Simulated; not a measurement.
# Pd(111) / 3.5 Å vacuum / Tc(0001): current against voltage

Aim: the current through Pd(111) / 3.5 Å vacuum / Tc(0001) against voltage, with the density solved under bias.

Main program and level: unnamed code; plane-wave DFT, PBE, PAW files; density and current solved under bias between two reservoirs (Landauer), atoms on ideal sites; PAW set dft+soft_1.

**1. Starting point**

The cell holds 23 atoms: 11 Pd and 12 Tc. Cell: a = 2.751 Å, b = 2.751 Å, c = 63.962 Å, α = 90.0°, β = 90.0°, γ = 120.0°. It derives from Pd and Tc. Regions: left lead, 11 atoms (11 Pd); right lead, 12 atoms (12 Tc). Vacuum lies along c.

**2. The bias sweep**

The density is solved on a 8×8 mesh with one point along the slab's normal, since vacuum closes the cell; the transmission takes a finer 18×18 mesh, because tunnelling weighs small parts of the zone. The current is taken at 300 K, and the energy step of 0.036 eV resolves that Fermi function; the density is filled with the wider smearing of 0.1 eV, which the coarser mesh needs. The outer part of each lead acts as a reservoir. Both signs of the bias are run because the two electrodes differ.

input.yaml

```yaml
crystal:
  lattice:
    - [2.7505039575, 0.0, 0.0]
    - [-1.3752519787, 2.3820063004, 0.0]
    - [0.0, 0.0, 63.9623717846]
  atoms:
    - { symbol: Pd, position: [0.0, 0.0, 0.1094393439] }
    - { symbol: Pd, position: [0.3333333333, 0.6666666667, 0.1445502538] }
    - { symbol: Pd, position: [0.6666666667, 0.3333333333, 0.1796611638] }
    - { symbol: Pd, position: [0.0, 0.0, 0.2147720738] }
    - { symbol: Pd, position: [0.3333333333, 0.6666666667, 0.2498829837] }
    - { symbol: Pd, position: [0.6666666667, 0.3333333333, 0.2849938937] }
    - { symbol: Pd, position: [0.0, 0.0, 0.3201048037] }
    - { symbol: Pd, position: [0.3333333333, 0.6666666667, 0.3552157136] }
    - { symbol: Pd, position: [0.6666666667, 0.3333333333, 0.3903266236] }
    - { symbol: Pd, position: [0.0, 0.0, 0.4254375336] }
    - { symbol: Pd, position: [0.3333333333, 0.6666666667, 0.4605484435] }
    - { symbol: Tc, position: [0.3333333333, 0.6666666667, 0.5152681155] }
    - { symbol: Tc, position: [0.6666666667, 0.3333333333, 0.5493856192] }
    - { symbol: Tc, position: [0.3333333333, 0.6666666667, 0.5835031229] }
    - { symbol: Tc, position: [0.6666666667, 0.3333333333, 0.6176206266] }
    - { symbol: Tc, position: [0.3333333333, 0.6666666667, 0.6517381303] }
    - { symbol: Tc, position: [0.6666666667, 0.3333333333, 0.685855634] }
    - { symbol: Tc, position: [0.3333333333, 0.6666666667, 0.7199731377] }
    - { symbol: Tc, position: [0.6666666667, 0.3333333333, 0.7540906414] }
    - { symbol: Tc, position: [0.3333333333, 0.6666666667, 0.788208145] }
    - { symbol: Tc, position: [0.6666666667, 0.3333333333, 0.8223256487] }
    - { symbol: Tc, position: [0.3333333333, 0.6666666667, 0.8564431524] }
    - { symbol: Tc, position: [0.6666666667, 0.3333333333, 0.8905606561] }
kpoints:
  mp_grid: { grid: [8, 8, 1] }
hamiltonian:
  xc: pbe
  pseudopotentials: { kind: paw, paw: { Pd: "soft_1/Pd.paw" } }
scf:
  occupations: { method: fermi_dirac, width: 0.1 }
  max_iter: 80
output:
  current_voltage:
    leads: [[4, 5], [16, 18]]
    bias: [0.5, -0.5, 1.0, -1.0]
    kmesh: [18, 18]
    de: 0.036
    electrode_ends: [10, 11]
  write_potential: true
  write_density: true
  volumetric_format: npy
  elf: true
```

Command:

```console
> dft run input.yaml --threads 4 --pin off --max-ram 15360MiB --backend cpu --events-out ev --progress --plain --runs-dir out
```

Numbers of over 12 decimals in the logs are rounded to 6 here.

What it wrote:

```text
Engine: dft, x86_64-unknown-linux-gnu
Pseudopotentials: kind: paw
Pseudopotential: Pd, paw, valence charge 18, recommended cutoff 420 eV (normal), soft_1/Pd.paw
Pseudopotential: Tc, paw, valence charge 15, recommended cutoff 500 eV (normal), Tc.paw
Functional definition: PBE
  parameter kappa = 0.804
  parameter beta = 0.066725
  exchange = pbe_x(kappa = kappa, mu = beta*pi^2/3)
  correlation = pbe_c(beta = beta)
Crystal: 23 atoms, lattice volume = 419.063 Å³
Basis set: ecut = 500 eV, 10313 PW (Γ)
Bands: 227, of which v1, the nominal top of the filled ones, is band 189 counted from 1 (188 counted from 0)
Symmetry: 6 space group operations
Space group: P3m1 (ITA 156), of the structure as read, at distance tolerance 7.5e-5 Å
k-points: 10 of 64 (time reversal used)
Non-local potential: Pd, projectors of the file, l = 0: 2, l = 1: 2, l = 2: 2, l = 3: 1
Non-local potential: Tc, projectors of the file, l = 0: 3, l = 1: 3, l = 2: 2, l = 3: 2
PAW form: soft (Blöchl's): semilocal exchange-correlation on the pseudo side does not see the compensation charge
PAW one-centre angular grid: Pd, 590 points (default); XC on 64 Gauss nodes
PAW one-centre angular grid: Tc, 590 points (default); XC on 64 Gauss nodes
Initial density: superposition of atomic densities (neutral atoms: chi_scale 0, normalization atom)
Initial wavefunctions: pseudopotential atomic-orbital guess
Functional: x = pbe(κ = 0.804, μ = 0.219515), c = pbe(β = 0.066725)
SCF iter   1: F=—  HF=-141656.962766 eV  |F-HF|=—  |Δ(HF+E_count)|=         —  Δρ=4.66e-1  dr2=2.05e5  ethr=3.10e-3  ⟨swp⟩=6.7  Hψ=9208  notcnv=0  defer=4
preconditioner: auto → LDOS  [metal: Δε(μ)=0.005 eV  Ē_g=6.212 eV  σ=0.100 eV  W_gap=0.01  n_scr=108 (ndim 8)  ℏωp=25.3 eV  f_vac=0.174  D(μ)=24.74/eV (n_scr^D=300)  β→1.0]
SCF iter   2: F=—  HF=-142231.868181 eV  |F-HF|=—  |Δ(HF+E_count)|=    5.75e2  Δρ=5.04e-1  dr2=3.68e5  ethr=3.10e-3  ⟨swp⟩=40.1  Hψ=53335  notcnv=0  defer=51
SCF iter   3: F=—  HF=-141879.991825 eV  |F-HF|=—  |Δ(HF+E_count)|=    3.52e2  Δρ=4.17e-1  dr2=1.11e5  ethr=3.10e-3  ⟨swp⟩=22.5  Hψ=26928  notcnv=0  defer=119
SCF iter   4: F=—  HF=-141558.571727 eV  |F-HF|=—  |Δ(HF+E_count)|=    3.21e2  Δρ=2.16e-1  dr2=2.82e4  ethr=3.10e-3  ⟨swp⟩=20.5  Hψ=18283  notcnv=0  defer=113
SCF iter   5: F=—  HF=-141496.093948 eV  |F-HF|=—  |Δ(HF+E_count)|=    6.25e1  Δρ=1.13e-1  dr2=7.31e3  ethr=3.10e-3  ⟨swp⟩=13.7  Hψ=10578  notcnv=0  defer=121
SCF iter   6: F=—  HF=-141477.476873 eV  |F-HF|=—  |Δ(HF+E_count)|=    1.86e1  Δρ=3.15e-2  dr2=5.19e2  ethr=3.10e-3  ⟨swp⟩=13.1  Hψ=9489  notcnv=0  defer=123
SCF iter   7: F=—  HF=-141476.608519 eV  |F-HF|=—  |Δ(HF+E_count)|=   8.68e-1  Δρ=2.05e-2  dr2=3.72e2  ethr=3.10e-3  ⟨swp⟩=12.2  Hψ=7784  notcnv=0  defer=110
SCF iter   8: F=—  HF=-141476.580119 eV  |F-HF|=—  |Δ(HF+E_count)|=   2.84e-2  Δρ=2.23e-2  dr2=4.13e2  ethr=3.10e-3  ⟨swp⟩=4.7  Hψ=3481  notcnv=0  defer=84
SCF iter   9: F=—  HF=-141476.304719 eV  |F-HF|=—  |Δ(HF+E_count)|=   2.75e-1  Δρ=1.15e-2  dr2=7.17e1  ethr=3.10e-3  ⟨swp⟩=4.3  Hψ=2852  notcnv=0  defer=76
SCF iter  10: F=—  HF=-141476.219957 eV  |F-HF|=—  |Δ(HF+E_count)|=   8.48e-2  Δρ=3.63e-3  dr2=1.13e1  ethr=3.10e-3  ⟨swp⟩=2.2  Hψ=2762  notcnv=0  defer=69
SCF iter  11: F=—  HF=-141476.213128 eV  |F-HF|=—  |Δ(HF+E_count)|=   6.83e-3  Δρ=1.88e-3  dr2=2.09e0  ethr=3.00e-3  ⟨swp⟩=1.8  Hψ=2449  notcnv=0  defer=68
SCF iter  12: F=—  HF=-141476.192978 eV  |F-HF|=—  |Δ(HF+E_count)|=   2.02e-2  Δρ=1.26e-3  dr2=1.16e0  ethr=5.54e-4  ⟨swp⟩=3.9  Hψ=3844  notcnv=0  defer=72
SCF iter  13: F=—  HF=-141476.193155 eV  |F-HF|=—  |Δ(HF+E_count)|=   1.77e-4  Δρ=1.19e-3  dr2=1.41e0  ethr=3.08e-4  ⟨swp⟩=1.6  Hψ=2240  notcnv=0  defer=72
SCF iter  14: F=—  HF=-141476.192406 eV  |F-HF|=—  |Δ(HF+E_count)|=   7.49e-4  Δρ=5.53e-4  dr2=2.86e-1  ethr=3.08e-4  ⟨swp⟩=1.6  Hψ=2205  notcnv=0  defer=72
SCF iter  15: F=—  HF=-141476.192216 eV  |F-HF|=—  |Δ(HF+E_count)|=   1.90e-4  Δρ=1.35e-4  dr2=1.37e-2  ethr=7.56e-5  ⟨swp⟩=1.6  Hψ=2259  notcnv=0  defer=71
SCF iter  16: F=—  HF=-141476.192112 eV  |F-HF|=—  |Δ(HF+E_count)|=   1.03e-4  Δρ=2.00e-5  dr2=2.01e-4  ethr=3.62e-6  ⟨swp⟩=1.5  Hψ=2454  notcnv=0  defer=71
SCF iter  17: F=—  HF=-141476.192172 eV  |F-HF|=—  |Δ(HF+E_count)|=   5.98e-5  Δρ=1.38e-5  dr2=3.15e-6  ethr=5.31e-8  ⟨swp⟩=3.1  Hψ=3020  notcnv=0  defer=70
SCF iter  18: F=—  HF=-141476.192721 eV  |F-HF|=—  |Δ(HF+E_count)|=   5.49e-4  Δρ=5.54e-6  dr2=4.78e-7  ethr=8.32e-10  ⟨swp⟩=4.2  Hψ=4841  notcnv=0  defer=69
SCF iter  19: F=—  HF=-141476.192721 eV  |F-HF|=—  |Δ(HF+E_count)|=   7.42e-9  Δρ=2.37e-6  dr2=1.03e-7  ethr=2.65e-11  ⟨swp⟩=20.2  Hψ=11868  notcnv=0
SCF iter  20: F=-141476.192721 eV  HF=-141476.192721 eV  |F-HF|=1.63e-8  |Δ(HF+E_count)|=   7.22e-9  Δρ=1.01e-6  dr2=1.69e-8  ethr=2.65e-11  ⟨swp⟩=2.0  Hψ=4191  notcnv=0
SCF 1 converged in 20 iterations: F = -141476.192721 eV  dr2 = 1.69e-8
  greatest PAW one-centre occupation: 0.999 electrons in one spin orbital (limit 2), on the Pd atom at site 5 (counted from 0), in its partial waves of l = 0
bias +0 V, iteration  1: dr2 2.44e-1 eV, mean Fermi level 15.8213 eV
bias +0 V, iteration  2: dr2 1.96e-2 eV, mean Fermi level 15.8190 eV
bias +0 V, iteration  3: dr2 1.87e-3 eV, mean Fermi level 15.8235 eV
bias +0 V, iteration  4: dr2 3.57e-4 eV, mean Fermi level 15.8220 eV
bias +0 V, iteration  5: dr2 6.81e-5 eV, mean Fermi level 15.8224 eV
bias +0 V, iteration  6: dr2 9.61e-6 eV, mean Fermi level 15.8228 eV
bias +0 V, iteration  7: dr2 1.42e-6 eV, mean Fermi level 15.8228 eV
bias +0 V, iteration  8: dr2 1.73e-7 eV, mean Fermi level 15.8228 eV
bias +0 V, iteration  9: dr2 8.48e-8 eV, mean Fermi level 15.8228 eV
bias +0.5 V, iteration  1: dr2 1.16e3 eV, mean Fermi level 15.7819 eV
bias +0.5 V, iteration  2: dr2 2.16e2 eV, mean Fermi level 15.7914 eV
bias +0.5 V, iteration  3: dr2 1.52e0 eV, mean Fermi level 15.8185 eV
bias +0.5 V, iteration  4: dr2 1.11e-2 eV, mean Fermi level 15.8185 eV
bias +0.5 V, iteration  5: dr2 2.07e-3 eV, mean Fermi level 15.8178 eV
bias +0.5 V, iteration  6: dr2 3.51e-4 eV, mean Fermi level 15.8171 eV
bias +0.5 V, iteration  7: dr2 1.18e-4 eV, mean Fermi level 15.8177 eV
bias +0.5 V, iteration  8: dr2 1.93e-5 eV, mean Fermi level 15.8175 eV
bias +0.5 V, iteration  9: dr2 3.21e-6 eV, mean Fermi level 15.8175 eV
bias +0.5 V, iteration 10: dr2 1.18e-6 eV, mean Fermi level 15.8175 eV
bias +0.5 V, iteration 11: dr2 6.97e-7 eV, mean Fermi level 15.8175 eV
bias +0.5 V, iteration 12: dr2 2.02e-7 eV, mean Fermi level 15.8175 eV
bias +0.5 V, iteration 13: dr2 1.03e-8 eV, mean Fermi level 15.8175 eV
bias -0.5 V, iteration  1: dr2 3.63e0 eV, mean Fermi level 15.8283 eV
bias -0.5 V, iteration  2: dr2 7.18e-2 eV, mean Fermi level 15.8219 eV
bias -0.5 V, iteration  3: dr2 1.81e-2 eV, mean Fermi level 15.8237 eV
bias -0.5 V, iteration  4: dr2 2.40e-4 eV, mean Fermi level 15.8235 eV
bias -0.5 V, iteration  5: dr2 3.56e-5 eV, mean Fermi level 15.8239 eV
bias -0.5 V, iteration  6: dr2 2.92e-5 eV, mean Fermi level 15.8237 eV
bias -0.5 V, iteration  7: dr2 5.94e-7 eV, mean Fermi level 15.8238 eV
bias -0.5 V, iteration  8: dr2 8.77e-8 eV, mean Fermi level 15.8238 eV
bias +1 V, iteration  1: dr2 2.22e1 eV, mean Fermi level 15.8177 eV
bias +1 V, iteration  2: dr2 1.75e0 eV, mean Fermi level 15.8207 eV
bias +1 V, iteration  3: dr2 6.33e-2 eV, mean Fermi level 15.8152 eV
bias +1 V, iteration  4: dr2 2.70e-2 eV, mean Fermi level 15.8179 eV
bias +1 V, iteration  5: dr2 2.49e-3 eV, mean Fermi level 15.8170 eV
bias +1 V, iteration  6: dr2 1.13e-3 eV, mean Fermi level 15.8173 eV
bias +1 V, iteration  7: dr2 1.30e-4 eV, mean Fermi level 15.8174 eV
bias +1 V, iteration  8: dr2 1.55e-5 eV, mean Fermi level 15.8175 eV
bias +1 V, iteration  9: dr2 1.51e-6 eV, mean Fermi level 15.8175 eV
bias +1 V, iteration 10: dr2 5.40e-7 eV, mean Fermi level 15.8174 eV
[...]
bias -1 V, iteration  3: dr2 2.74e0 eV, mean Fermi level 15.8194 eV
bias -1 V, iteration  4: dr2 4.67e-1 eV, mean Fermi level 15.8220 eV
bias -1 V, iteration  5: dr2 1.05e-1 eV, mean Fermi level 15.8234 eV
bias -1 V, iteration  6: dr2 1.20e-2 eV, mean Fermi level 15.8248 eV
bias -1 V, iteration  7: dr2 2.55e-3 eV, mean Fermi level 15.8244 eV
bias -1 V, iteration  8: dr2 2.73e-3 eV, mean Fermi level 15.8241 eV
bias -1 V, iteration  9: dr2 3.86e-4 eV, mean Fermi level 15.8242 eV
bias -1 V, iteration 10: dr2 4.94e-5 eV, mean Fermi level 15.8242 eV
bias -1 V, iteration 11: dr2 1.17e-5 eV, mean Fermi level 15.8241 eV
bias -1 V, iteration 12: dr2 2.19e-6 eV, mean Fermi level 15.8241 eV
bias -1 V, iteration 13: dr2 4.49e-7 eV, mean Fermi level 15.8241 eV
bias -1 V, iteration 14: dr2 4.94e-8 eV, mean Fermi level 15.8241 eV
transmission: 134 of 1332 steps passed
transmission: 267 of 1332 steps passed
[...]
transmission: 1332 of 1332 steps passed
WARN: The output density's exchange-correlation potential varies sharply where the density is thin. Do not read a vacuum level from v_tot or v_xc, or from such a field of the output density. On a cell that repeats whose density bears no net charge and no dipole along the vacuum's axis use v_es (v_loc + v_h of the components); under efield.dipole_correction with no amplitude use v_es + v_field, which holds any externa [...]
SCF converged after 20 iterations
Free energy (F): -141476.192721 eV
Harris-Foulkes:  -141476.192721 eV  (|F-HF|=1.63e-8)
Internal energy: -141475.110508 eV  (E = F + TS)
E sigma→0 (E₀):  -141475.651615 eV
Entropy (-TS):   -1.082213 eV (-47.053 meV/atom)
Fermi energy:    15.816609 eV
--- Per-component energies (eV) ---
  E_band       = -4047.840964
  E_kinetic    = 12420.130366
  E_local      = -716585.010951  (includes V_loc(G=0)·N_el)
  E_nonlocal   = 7509.281828
  E_hartree    = 352104.354934
  E_xc         = -4396.011819
  E_vxc        = -5464.184580  (∫ρ·V_xc dr)
  E_paw        = -81258.546894  (= ΣΔE_a)
  E_vpaw       = -6136.818753  (= ΣTr[D̂ρ^β])
  E_aug_tail   = 0.001449  (compensation charges beyond the density's cutoff)
  E_ewald      = 288730.690580
  E_smearing   = -1.082213  (= −TS)
  E_closure    = -0.000000  (closes the sum)
  Σ components = -141476.192721   (vs F -141476.192721, Δ=0.00e0)
--- Band table (eV; the first three rows and the last of 10) ---
  k-point 0: bands = [... 185 lower, 14.8395, 14.8395, 14.9436, 14.9436, 15.0103, 15.0636, 15.0636, 15.3027, ... 34 higher]
  k-point 1: bands = [... 185 lower, 14.8802, 14.9401, 14.9508, 15.0445, 15.0779, 15.0855, 15.0930, 15.2312, ... 34 higher]
  k-point 2: bands = [... 185 lower, 15.1409, 15.2614, 15.3165, 15.3194, 15.3382, 15.3473, 15.5618, 15.5721, ... 34 higher]
  k-point 9: bands = [... 185 lower, 15.7018, 15.7565, 15.7676, 15.7963, 15.9754, 16.3118, 16.8201, 17.3898, ... 34 higher]
--- Current–voltage curve ---
  leads      : [4, 5] from 7.00 to 29.46 and [16, 18] from 32.96 to 56.96 Å, reservoirs outside 21.29 and 41.69
  electrodes : end at 29.46 and 32.96 Å
  density    : 255 bands, filled at a thermal energy of 1.000e-1 eV; current at 300 K
  bias (V)   current (A)   every other point   every other energy   edges, levels   drop (V)   electrons moved   misfit (meV)   iterations
        +0      0.0000e0            0.0000e0             0.0000e0        0.0000e0     +0.000            0.00e0           31.9   9
      +0.5     1.2372e-5           1.2017e-5            1.2372e-5       1.0146e-7     +0.413           3.64e-3           58.8   13
      -0.5    -6.8196e-6          -5.5812e-6           -6.8151e-6       3.6298e-8     -0.437          -6.87e-3           54.4   8
        +1     2.4663e-5           2.5054e-5            2.4649e-5       7.8605e-7     +0.798           4.30e-3           86.8   11
        -1    -1.5674e-5          -1.4618e-5           -1.5655e-5       3.1899e-8     -0.880          -1.48e-2           79.9   14
  At 0 V the conductance is 2.1263e-5 S, 3.2455e14 S/m².
```

Wall time 14 min (4 threads of Intel Xeon Platinum 8375C at 2.90GHz (Ice Lake), shared host); peak memory 3.8 GiB.

Numbers from this step:

```yaml
free_energy: -141476.1927 eV
energy_at_zero_smearing: -141475.6516 eV
fermi_energy: 15.82 eV
conductance_at_0_v: 3.25e14 S/m²
conductance_at_0_v_per_cell: 0.2744 G₀
current_at_0p5_v: 1.24e-5 A
voltage_drop_at_0p5_v: 0.4126 V
current_at_minus_0p5_v: -6.82e-6 A
voltage_drop_at_minus_0p5_v: -0.4369 V
current_at_1_v: 2.47e-5 A
voltage_drop_at_1_v: 0.7975 V
current_at_minus_1_v: -1.57e-5 A
voltage_drop_at_minus_1_v: -0.8796 V
cell_area: 6.552 Å²
i_v_at_the_lowest_positive_bias_per_cell: 0.3194 G₀
```

Cell area 6.552 Å². Table of current through one cell, I by bias:

```
bias (V)  current through one cell, I (μA)
  -1.000                             -15.7
  -0.500                             -6.82
   0.000                                 0
   0.500                              12.4
   1.000                              24.7
```

Curves for up to five of the biases; the window between the two Fermi levels is ±V/2. Table of transmission per spin, zone mean by energy, zero at the mean Fermi level; read off at these points:

```
energy (eV)    0 V  0.5 V  -0.5 V    1 V   -1 V
     -0.792      -      -       -  0.431  0.454
     -0.720      -      -       -  0.367  0.366
     -0.648      -      -       -  0.316  0.290
     -0.540      -  0.352   0.379  0.270  0.311
     -0.468      -  0.316   0.404  0.312  0.294
     -0.396      -  0.298   0.379  0.317  0.271
     -0.324      -  0.297   0.361  0.322  0.259
     -0.252  0.291  0.317   0.319  0.334  0.229
     -0.144  0.243  0.367   0.198  0.303  0.209
     -0.072  0.262  0.307   0.163  0.343  0.199
      0.000  0.301  0.308   0.113  0.378  0.192
      0.072  0.226  0.296   0.117  0.378  0.158
      0.144  0.196  0.335   0.143  0.342  0.138
      0.180  0.212  0.288   0.171  0.306  0.128
      0.252  0.198  0.309   0.193  0.303  0.129
      0.324      -  0.268   0.181  0.296  0.173
      0.396      -  0.232   0.226  0.258  0.195
      0.468      -  0.216   0.241  0.254  0.217
      0.540      -  0.210   0.263  0.275  0.213
      0.648      -      -       -  0.253  0.246
      0.720      -      -       -  0.238  0.262
      0.792      -      -       -  0.248  0.228
```

Open channels of the leads at 0 V, zone mean against energy, zero at the Fermi level:

```csv
energy (eV),channels left,channels right
-0.288,1.98,1.51
-0.252,2.13,1.49
-0.216,2.02,1.48
-0.180,1.94,1.46
-0.144,1.83,1.48
-0.108,1.78,1.42
-0.072,1.59,1.48
-0.036,1.43,1.51
0.000,1.30,1.51
0.036,1.02,1.51
0.072,1.04,1.51
0.108,0.910,1.43
0.144,0.910,1.43
0.180,0.781,1.52
0.216,0.651,1.40
0.252,0.531,1.40
0.288,0.485,1.34
```

The Hartree potential energy less that at 0 V, planar mean by z:

```csv
z (Å),0.5 V (eV),-0.5 V (eV),1 V (eV),-1 V (eV)
0.0,-0.0142,0.00789,-0.0269,0.0180
2.5,0.104,-0.111,0.209,-0.218
5.0,0.218,-0.224,0.438,-0.444
7.5,0.244,-0.249,0.492,-0.498
10.0,0.243,-0.248,0.490,-0.495
12.5,0.237,-0.244,0.476,-0.487
15.0,0.228,-0.239,0.455,-0.476
17.5,0.221,-0.235,0.439,-0.470
20.0,0.216,-0.229,0.422,-0.465
22.5,0.223,-0.231,0.434,-0.470
25.0,0.229,-0.229,0.451,-0.466
27.5,0.214,-0.226,0.392,-0.459
30.0,0.177,-0.205,0.287,-0.412
32.5,-0.122,0.179,-0.205,0.351
35.0,-0.152,0.176,-0.304,0.355
37.5,-0.167,0.203,-0.321,0.397
40.0,-0.190,0.199,-0.364,0.400
42.5,-0.204,0.216,-0.398,0.431
45.0,-0.215,0.223,-0.421,0.442
47.5,-0.238,0.239,-0.467,0.476
50.0,-0.247,0.245,-0.488,0.491
52.5,-0.254,0.251,-0.501,0.501
55.0,-0.255,0.251,-0.505,0.502
57.5,-0.256,0.252,-0.508,0.502
60.0,-0.199,0.195,-0.397,0.390
62.5,-0.0832,0.0774,-0.165,0.156
```

ELF in the ca plane at fractional y = 0.667, with atoms of Pd and Tc within 0.2 Å of it. It is the smooth field of the valence electrons, not physical close to the nuclei.

Ten even steps from '0' (0.11) to '9' (0.71), each cell a mean:
```
11124431124431111111000123322322563133222322
11124431124431111111000123322322563133222322
21123321112321113332000012453232342222443222
52111111111111135454100016997333223326997333
43111110001111243235210039759534334339759524
43111110001111243235210039759534334339759524
52111111011111145454100017998333223326998333
21112321112321123442000013553232232222553232
```
Columns run along c (16.0 Å, from fractional 0.36 to 0.61 of the cell), rows up along a (2.8 Å). Atoms in or near the plane, at fractional coordinates: Pd at (0.46, 0.33), Tc at (0.52, 0.33), Tc at (0.58, 0.33).

[end of part 1 of 2]

[Logs are printed without paths, hosts, clocks, repeated set-up lines and the standing remarks that a program may print on its own settings, such as how far it seeks lower states.]

[Hosts, paths, dates, database ids (printed as entryN), source tags and the programs' standing remarks are cut or masked in the printed files.]
